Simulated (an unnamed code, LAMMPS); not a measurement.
# Ca2+ FSI- in a fluorinated ether (TTE) and sulfolane at 330 K (167 atoms): cheaper and dearer calculations compared, part 2 of 3

Aim: see how far forces, energy, pressure and gap of Ca2+ FSI- in a fluorinated ether (TTE) and sulfolane at 330 K (167 atoms) move when the settings change, and what each change costs. A setting counts as converged where the r.m.s. difference of forces stays under 1 % of the r.m.s. force.

unnamed code; Kohn-Sham DFT, PBE+D3(BJ), PAW (set soft_2), plane waves.

The cell: 32 F, 35 C, 29 O, 52 H, 13 S, 4 N and 2 Ca. The network of contacts between molecules at the start is that of the classical potential that made the cell. The density was typed from a rule of thumb and may lie off the real one at this temperature. Only the Γ point is sampled in the main run, in a cell whose shortest periodic width is 13 Å.

So far. Step 4 (Cutoff 500 eV): Forces differ from the reference by 3.5 meV/Å r.m.s., 0.36 % of their size, within a tolerance of 1 %; the energy by -3.1 meV/atom.

## 5. Functional BLYP+D3(BJ)

BLYP pairs Becke exchange with LYP correlation, a common choice for molecules and liquids; it tends to underbind solids. Besides, the parameters of the dispersion term change with the functional.

This step: Kohn-Sham DFT, BLYP+D3(BJ), PAW (set soft_2), plane waves (unnamed code).

input.yaml

```yaml
crystal:
  lattice:
    - [12.97678, 0.0, 0.0]
    - [0.0, 12.97678, 0.0]
    - [0.0, 0.0, 12.97678]
  atoms:
    [... the 167 atom lines of step 3 ...]
kpoints:
  mp_grid: { grid: [1, 1, 1] }
hamiltonian:
  xc: blyp
  dispersion: d3bj
scf:
  occupations: { method: fixed }
output:
  forces: true
  stress: true
  populations: true
  dos:
    method: { smearing: { sigma: 0.08 } }
    de: 0.1
    projected: { site_lists: { C: [C], Ca: [Ca], F: [F], H: [H], "N": ["N"] } }
  eigenvalues: true
```

On the command line:

```console
dft run input.yaml --threads 4 --pin off --max-ram 8192MiB --backend cpu --events-out ev --progress --plain --runs-dir out
```

Numbers of over 12 decimals in the logs are rounded to 6 here.

The log of the run:

```text
[...]
Crystal: 167 atoms, lattice volume = 2185.248 Å³
Basis set: ecut = 420 eV, 42931 PW (Γ), exchange–correlation on 180×180×180 points (8 copies of the dense FFT grid, shifted against one another)
Bands: 521, of which v1, the nominal top of the filled ones, is band 354 counted from 1 (353 counted from 0)
Symmetry: 1 space group operations
[...]
k-points: 1
[...]
SCF iter   1: F=—  HF=-72582.027520 eV  |F-HF|=—  |Δ(HF+E_count)|=         —  Δρ=1.66e-1  dr2=2.75e2  ethr=1.77e-3  ⟨swp⟩=12.0  Hψ=5781  notcnv=0  defer=163
[...]
SCF iter  16: F=—  HF=-69043.740518 eV  |F-HF|=—  |Δ(HF+E_count)|=   4.28e-7  Δρ=3.38e-6  dr2=2.39e-7  ethr=1.54e-10  ⟨swp⟩=4.0  Hψ=712  notcnv=0  defer=165
SCF iter  17: F=-69043.740518 eV  HF=-69043.740518 eV  |F-HF|=6.56e-9  |Δ(HF+E_count)|=   7.68e-8  Δρ=1.47e-6  dr2=4.92e-8  ethr=1.41e-11  ⟨swp⟩=27.0  Hψ=5172  notcnv=0
SCF 1 converged in 17 iterations: F = -69043.740518 eV  dr2 = 4.92e-8
[...]
SCF converged after 17 iterations
Free energy (F): -69043.740518 eV
[...]
Internal energy: -69043.740518 eV  (E = F + TS)
E sigma→0 (E₀):  -69043.740518 eV
Fermi energy:    -0.181302 eV
[...]
Σ components = -69043.740518   (vs F -69043.740518, Δ=0.00e0)
--- Forces (eV/Å), atoms counted from 1 ---
  atom   1  F     -0.32907069    -0.83391620     1.60532689
  atom   2  C      1.69670032    -1.24271068    -0.94827489
  atom   3  F     -0.56516318     1.27032714     0.07445932
  atom   4  C     -0.63625759     1.01896044     2.28729178
[...]
atom 167  Ca    -0.30470310     0.01466395     0.37996347
  max |Σ_I F_I| component: 8.00e-5 eV/Å
--- Stress (GPa, compression-positive) ---
        2.054193      -0.391418      -0.053599
       -0.391418       3.228943       0.041329
       -0.053599       0.041329       2.357442
  P = ⅓ Tr σ = 2.5469 GPa (25.469 kbar)
--- Band table (eV) ---
[...]
--- Löwdin populations: 167 sites ---
  site symbol       q [e]
     0      F      7.2308
     1      C      3.5178
     2      F      7.2644
[...]
166     Ca      8.2710
  spilling = 0.015504 (of n_electrons = 708.000000)
```

Run time: 76 s. Hardware: 4 threads of Arm Neoverse V2, shared host; peak memory 3.3 GiB; 4.9 min of CPU time.

Forces differ from the reference by 159 meV/Å r.m.s., 16 % of their size; the pressure by +0.67 GPa and the gap by +0.015 eV. It took 76 s and 17 cycles; the reference's time can't be set against it, since the two runs asked for unlike analyses.

## 6. Cutoff 300 eV

The basis is cut, and this run measures the price in accuracy. It goes from 420 to 300 eV.

This step: Kohn-Sham DFT, PBE+D3(BJ), PAW (set soft_2), plane waves (unnamed code).

input.yaml, as its differences from that of step 5:

```diff
@@ -10,3 +10,3 @@
 hamiltonian:
-  xc: blyp
+  xc: pbe
   dispersion: d3bj
@@ -23 +23,3 @@
   eigenvalues: true
+basis:
+  ecutwfc: "300 eV"
```

The log of the run:

```text
Warning: basis.ecutwfc = 300 eV is below the records' recommended 420 eV, and the density's cutoff is lower with it unless basis.ecutrho_ratio is high enough to keep the records' density cutoff: compare with a run at a higher cutoff
[...]
Crystal: 167 atoms, lattice volume = 2185.248 Å³
Basis set: ecut = 300 eV, 25677 PW (Γ), exchange–correlation on 150×150×150 points (8 copies of the dense FFT grid, shifted against one another)
Bands: 521, of which v1, the nominal top of the filled ones, is band 354 counted from 1 (353 counted from 0)
Symmetry: 1 space group operations
[...]
k-points: 1
[...]
SCF iter   1: F=—  HF=-68762.035546 eV  |F-HF|=—  |Δ(HF+E_count)|=         —  Δρ=1.86e-2  dr2=2.42e0  ethr=1.77e-3  ⟨swp⟩=6.0  Hψ=2031  notcnv=0  defer=165
[...]
SCF iter  10: F=-68761.464779 eV  HF=-68761.464779 eV  |F-HF|=1.57e-8  |Δ(HF+E_count)|=   1.63e-7  Δρ=1.95e-6  dr2=6.02e-8  ethr=1.41e-11  ⟨swp⟩=26.0  Hψ=3889  notcnv=0
SCF 1 converged in 10 iterations: F = -68761.464779 eV  dr2 = 6.02e-8
[...]
SCF converged after 10 iterations
Free energy (F): -68761.464779 eV
[...]
Internal energy: -68761.464779 eV  (E = F + TS)
E sigma→0 (E₀):  -68761.464779 eV
Fermi energy:    -0.361090 eV
[...]
--- Forces (eV/Å), atoms counted from 1 ---
  atom   1  F     -0.39621565    -0.74695404     1.52224843
  atom   2  C      1.40894604    -1.32409922    -0.95159190
  atom   3  F     -0.50329257     1.32867852     0.26653986
  atom   4  C     -0.69498046     1.06638185     2.38548055
  atom   5  F     -0.27219118    -1.02428498    -0.09427561
  atom   6  F      0.07141131     0.22195629    -1.28394263
  atom   7  O      1.43193857    -3.03793376    -2.05092547
  atom   8  C     -0.30582982     0.51940283    -0.53246043
  atom   9  C     -0.06795326    -1.86115831    -0.91697527
  atom  10  F     -0.52214747     0.39192184    -0.76302332
  atom  11  F      1.28212282     3.47623830     0.87872567
  atom  12  C      0.10956139    -1.81341260    -0.13150347
  atom  13  F     -0.15397340     0.56382462     0.64540251
  atom  14  F     -0.21117121    -0.50216394     0.95862864
[...]
atom 166  Ca    -0.26436019    -0.39532214    -0.22129423
  atom 167  Ca    -0.34565569     0.06113067     0.39055669
  max |Σ_I F_I| component: 5.72e-4 eV/Å
--- Stress (GPa, compression-positive) ---
        2.031521      -0.373457      -0.013982
       -0.373457       3.172986      -0.090420
       -0.013982      -0.090420       2.324979
  P = ⅓ Tr σ = 2.5098 GPa (25.098 kbar)
--- Band table (eV) ---
[...]
--- Löwdin populations: 167 sites ---
  site symbol       q [e]
     0      F      7.2319
     1      C      3.5279
     2      F      7.2646
[...]
166     Ca      8.2656
  spilling = 0.015067 (of n_electrons = 708.000000)
```

Elapsed: 31 s, on 4 threads; peak memory 2.1 GiB.

The program notes that the cutoff lies under the one recommended for these potentials.

Forces differ from the reference by 100 meV/Å r.m.s., 10 % of their size, far over a tolerance of 1 %; the energy by +254 meV/atom, the pressure by +0.64 GPa and the gap by -0.0071 eV. The setting is coarser than the default on purpose.

## 7. K-mesh 2×2×2

Large cells are often run on few k-points; this run checks whether the reference had enough.

input.yaml, the sections that differ from step 6:

```yaml
kpoints:
  mp_grid: { grid: [2, 2, 2] }
output:
  forces: true
  stress: true
  populations: intrinsic
  dos:
    method: { smearing: { sigma: 0.08 } }
    de: 0.1
    projected: { site_lists: { C: [C], Ca: [Ca], F: [F], H: [H], "N": ["N"] } }
  eigenvalues: true
# crystal, hamiltonian, scf: as in step 6
# basis: removed
```

The log of the run:

```text
[...]
Crystal: 167 atoms, lattice volume = 2185.248 Å³
Basis set: ecut = 420 eV, 42931 PW (Γ), exchange–correlation on 180×180×180 points (8 copies of the dense FFT grid, shifted against one another)
Bands: 521, of which v1, the nominal top of the filled ones, is band 354 counted from 1 (353 counted from 0)
Symmetry: 1 space group operations
[...]
k-points: 8
[...]
SCF iter   1: F=—  HF=-68804.250471 eV  |F-HF|=—  |Δ(HF+E_count)|=         —  Δρ=6.29e-3  dr2=1.16e0  ethr=1.77e-3  ⟨swp⟩=7.9  Hψ=30628  notcnv=0  defer=1313
[...]
SCF iter  10: F=—  HF=-68803.826147 eV  |F-HF|=—  |Δ(HF+E_count)|=   2.76e-7  Δρ=4.27e-6  dr2=4.33e-7  ethr=2.46e-10  ⟨swp⟩=2.0  Hψ=8296  notcnv=0  defer=1320
SCF iter  11: F=-68803.826147 eV  HF=-68803.826147 eV  |F-HF|=2.01e-8  |Δ(HF+E_count)|=   5.84e-8  Δρ=1.83e-6  dr2=8.70e-8  ethr=1.41e-11  ⟨swp⟩=61.9  Hψ=49215  notcnv=0
SCF 1 converged in 11 iterations: F = -68803.826147 eV  dr2 = 8.70e-8
[...]
SCF converged after 11 iterations
Free energy (F): -68803.826147 eV
[...]
Internal energy: -68803.826147 eV  (E = F + TS)
E sigma→0 (E₀):  -68803.826147 eV
Fermi energy:    -0.360340 eV
[...]
Σ components = -68803.826147   (vs F -68803.826147, Δ=0.00e0)
--- Forces (eV/Å), atoms counted from 1 ---
  atom   1  F     -0.41416718    -0.55752101     1.43171814
  atom   2  C      1.41668128    -1.57071783    -0.98148453
  atom   3  F     -0.45904560     1.39666577     0.36798477
  atom   4  C     -0.89813213     1.13589003     2.33636308
[...]
atom 167  Ca    -0.33976602     0.06007498     0.37217532
  max |Σ_I F_I| component: 2.12e-4 eV/Å
--- Stress (GPa, compression-positive) ---
        1.376806      -0.342824      -0.051922
       -0.342824       2.593489      -0.059686
       -0.051922      -0.059686       1.635492
  P = ⅓ Tr σ = 1.8686 GPa (18.686 kbar)
--- Band table (eV; the first three rows and the last of 8) ---
[...]
--- intrinsic populations: 167 sites ---
  site symbol       q [e]
     0      F      7.2692
     1      C      3.6222
     2      F      7.2986
[...]
166     Ca      8.2712
  spilling = 0.000000 (of n_electrons = 708.000000)
```

It took 11 min on 4 threads; peak memory 6.8 GiB.

The program notes that it cut back its work space to fit the memory limit.

Forces differ from the reference by 0.35 meV/Å r.m.s., 0.036 % of their size, well within a tolerance of 1 %; the energy by +0.26 meV/atom. It took 11 min and 11 cycles; the reference's time can't be set against it, since the two runs asked for unlike analyses.

## 8. Accuracy high

The program's preset is set to high. The cutoff stays at 420 eV, so this doesn't test the plane-wave basis.

input.yaml, as its differences from that of step 7:

```diff
@@ -8,3 +8,3 @@
 kpoints:
-  mp_grid: { grid: [2, 2, 2] }
+  mp_grid: { grid: [1, 1, 1] }
 hamiltonian:
@@ -17,3 +17,3 @@
   stress: true
-  populations: intrinsic
+  populations: true
   dos:
@@ -23 +23,2 @@
   eigenvalues: true
+accuracy: high
```

The log of the run:

```text
[...]
Crystal: 167 atoms, lattice volume = 2185.248 Å³
Basis set: ecut = 420 eV, 42931 PW (Γ), exchange–correlation on 200×200×200 points (8 copies of the dense FFT grid, shifted against one another)
Bands: 521, of which v1, the nominal top of the filled ones, is band 354 counted from 1 (353 counted from 0)
Symmetry: 1 space group operations
[...]
k-points: 1
[...]
SCF iter   1: F=—  HF=-68804.290391 eV  |F-HF|=—  |Δ(HF+E_count)|=         —  Δρ=6.30e-3  dr2=1.16e0  ethr=1.77e-3  ⟨swp⟩=6.0  Hψ=1970  notcnv=0  defer=165
[...]
SCF iter  13: F=—  HF=-68803.869209 eV  |F-HF|=—  |Δ(HF+E_count)|=   1.36e-8  Δρ=3.97e-7  dr2=3.51e-9  ethr=2.21e-12  ⟨swp⟩=2.0  Hψ=707  notcnv=0
SCF iter  14: F=-68803.869209 eV  HF=-68803.869209 eV  |F-HF|=4.51e-10  |Δ(HF+E_count)|=   1.95e-9  Δρ=1.29e-7  dr2=4.43e-10  ethr=1.00e-12  ⟨swp⟩=5.0  Hψ=1880  notcnv=0
SCF 1 converged in 14 iterations: F = -68803.869209 eV  dr2 = 4.43e-10
[...]
SCF converged after 14 iterations
Free energy (F): -68803.869209 eV
[...]
Internal energy: -68803.869209 eV  (E = F + TS)
E sigma→0 (E₀):  -68803.869209 eV
Fermi energy:    -0.360263 eV
[...]
Σ components = -68803.869209   (vs F -68803.869209, Δ=0.00e0)
--- Forces (eV/Å), atoms counted from 1 ---
  atom   1  F     -0.41409703    -0.55741219     1.43183344
  atom   2  C      1.41769201    -1.57036467    -0.98152810
  atom   3  F     -0.45908153     1.39651835     0.36767219
  atom   4  C     -0.89874427     1.13600548     2.33619678
[...]
atom 167  Ca    -0.33988781     0.05989363     0.37257492
  max |Σ_I F_I| component: 1.32e-5 eV/Å
--- Stress (GPa, compression-positive) ---
        1.381953      -0.343365      -0.052014
       -0.343365       2.598822      -0.059766
       -0.052014      -0.059766       1.641098
  P = ⅓ Tr σ = 1.8740 GPa (18.740 kbar)
--- Band table (eV) ---
[...]
--- Löwdin populations: 167 sites ---
  site symbol       q [e]
     0      F      7.2239
     1      C      3.5367
     2      F      7.2575
[...]
166     Ca      8.2693
  spilling = 0.015439 (of n_electrons = 708.000000)
```

Run time: 60 s. Hardware: 4 threads; peak memory 3.4 GiB; 3.9 min of CPU time.

Forces differ from the reference by 0.011 meV/Å r.m.s., 0.0012 % of their size, well within a tolerance of 1 %.

## 9. Functional r2SCAN+D3(BJ) (500 eV)

The meta-GGA r2SCAN uses the kinetic energy density as well as the density and its gradient. Besides, the parameters of the dispersion term change with the functional and the cutoff goes from 420 to 500 eV.

This step: Kohn-Sham DFT, r2SCAN+D3(BJ), PAW (set soft_2), plane waves (unnamed code).

input.yaml, as its differences from that of step 8:

```diff
@@ -10,3 +10,3 @@
 hamiltonian:
-  xc: pbe
+  xc: r2scan
   dispersion: d3bj
@@ -23,2 +23 @@
   eigenvalues: true
-accuracy: high
```

The log of the run:

```text
Warning: the engine holds no damping parameters fitted to this dispersion correction and functional, so the run takes those fitted to r2scan beside the three-body term, which d3bj leaves out (hamiltonian.dispersion, under Limitations)
[...]
Crystal: 167 atoms, lattice volume = 2185.248 Å³
Basis set: ecut = 500 eV, 55467 PW (Γ), exchange–correlation on 384×384×384 points (64 copies of the dense FFT grid, shifted against one another)
Bands: 521, of which v1, the nominal top of the filled ones, is band 354 counted from 1 (353 counted from 0)
Symmetry: 1 space group operations
[...]
k-points: 1
[...]
SCF iter   1: F=—  HF=-68969.347126 eV  |F-HF|=—  |Δ(HF+E_count)|=         —  Δρ=1.07e-2  dr2=2.94e0  dr2_τ=1.43e1  ethr=1.77e-3  ⟨swp⟩=6.0  Hψ=2176  notcnv=0  defer=165
[...]
SCF iter  10: F=—  HF=-68968.929030 eV  |F-HF|=—  |Δ(HF+E_count)|=   1.26e-5  Δρ=6.00e-6  dr2=7.69e-7  dr2_τ=8.69e-8  ethr=3.06e-10  ⟨swp⟩=2.0  Hψ=708  notcnv=0  defer=165
SCF iter  11: F=-68968.929033 eV  HF=-68968.929032 eV  |F-HF|=5.79e-7  |Δ(HF+E_count)|=   2.24e-6  Δρ=1.61e-6  dr2=6.85e-8  dr2_τ=6.38e-9  ethr=1.41e-11  ⟨swp⟩=18.0  Hψ=4217  notcnv=0
SCF 1 converged in 11 iterations: F = -68968.929033 eV  dr2 = 6.85e-8
[...]
SCF converged after 11 iterations
Free energy (F): -68968.929033 eV
[...]
Internal energy: -68968.929033 eV  (E = F + TS)
E sigma→0 (E₀):  -68968.929033 eV
Fermi energy:    -0.779023 eV
[...]
Σ components = -68968.929033   (vs F -68968.929033, Δ=0.00e0)
--- Forces (eV/Å), atoms counted from 1 ---
  atom   1  F     -0.64818741    -0.27199211     1.22759052
  atom   2  C      1.62356006    -1.77994790    -1.07446160
  atom   3  F     -0.39855689     1.58414136     0.81273987
  atom   4  C     -1.17956405     1.16825831     2.35700457
[...]
atom 167  Ca    -0.32695144     0.08248025     0.35234927
  max |Σ_I F_I| component: 4.40e-4 eV/Å
--- Stress (GPa, compression-positive) ---
       -1.235769      -0.351140      -0.121070
       -0.351140       0.209125       0.005078
       -0.121069       0.005077      -0.923534
  P = ⅓ Tr σ = -0.6501 GPa (-6.501 kbar)
--- Band table (eV) ---
[...]
--- Löwdin populations: 167 sites ---
  site symbol       q [e]
     0      F      7.2396
     1      C      3.5058
     2      F      7.2719
[...]
166     Ca      8.2564
  spilling = 0.015461 (of n_electrons = 708.000000)
```

The job ended after 2.1 min (4 threads; peak memory 6.2 GiB; 8.2 min of CPU time).

Notices of the run: dispersion damping borrowed; published levels not confirmed.

Forces differ from the reference by 258 meV/Å r.m.s., 27 % of their size; the pressure by -2.5 GPa and the gap by +0.56 eV. It took 2.1 min and 11 cycles; the reference's time can't be set against it, since the two runs asked for unlike analyses.

## 10. Cost against change

Each row is set against the plane-wave reference (Kohn-Sham DFT, PBE+D3(BJ), PAW (set soft_2), plane waves; r.m.s. force component 0.969 eV/Å). Energies are set beside the reference only for runs with its functional, potentials and electron count. The program adds a Pulay correction for the finite basis to its stress, so pressure follows the cutoff otherwise than in a code without one. Times are for 4 threads of Arm Neoverse V2, shared host. The reference's time includes grids, which some other runs skip.

| run | Δ force, r.m.s. (meV/Å) | share of r.m.s. force (%) | Δ energy (meV/atom) | Δ pressure (GPa) | Δ gap (eV) | cycles | time | host memory (GiB) |
| --- | --- | --- | --- | --- | --- | --- | --- | --- |
| reference | - | - | - | - | - | 11 | 50 s | 3.3 |
| cutoff 500 eV | 3.48 | 0.360 | -3.11 | -0.0066 | 5.0e-4 | 11 | 60 s | 4.0 |
| functional BLYP+D3(BJ) | 159 | 16.4 | - | 0.673 | 0.0153 | 17 | 76 s | 3.3 |
| cutoff 300 eV | 100 | 10.4 | 254 | 0.636 | -0.0071 | 10 | 31 s | 2.1 |
| k-mesh 2×2×2 | 0.352 | 0.0364 | 0.258 | -0.0054 | -2.0e-4 | 11 | 11 min | 6.8 |
| accuracy high | 0.011 | 0.0012 | 0 | 0 | 0 | 14 | 60 s | 3.4 |
| functional r2SCAN+D3(BJ) (500 eV) | 258 | 26.6 | - | -2.52 | 0.560 | 11 | 2.1 min | 6.2 |

(Part 2 of 3 ends here.)

[Logs are printed without paths, hosts, clocks, repeated set-up lines and the standing remarks that a program may print on its own settings, such as how far it seeks lower states.]

[Hosts, paths, dates, database ids (printed as entryN), source tags and the programs' standing remarks are cut or masked in the printed files.]
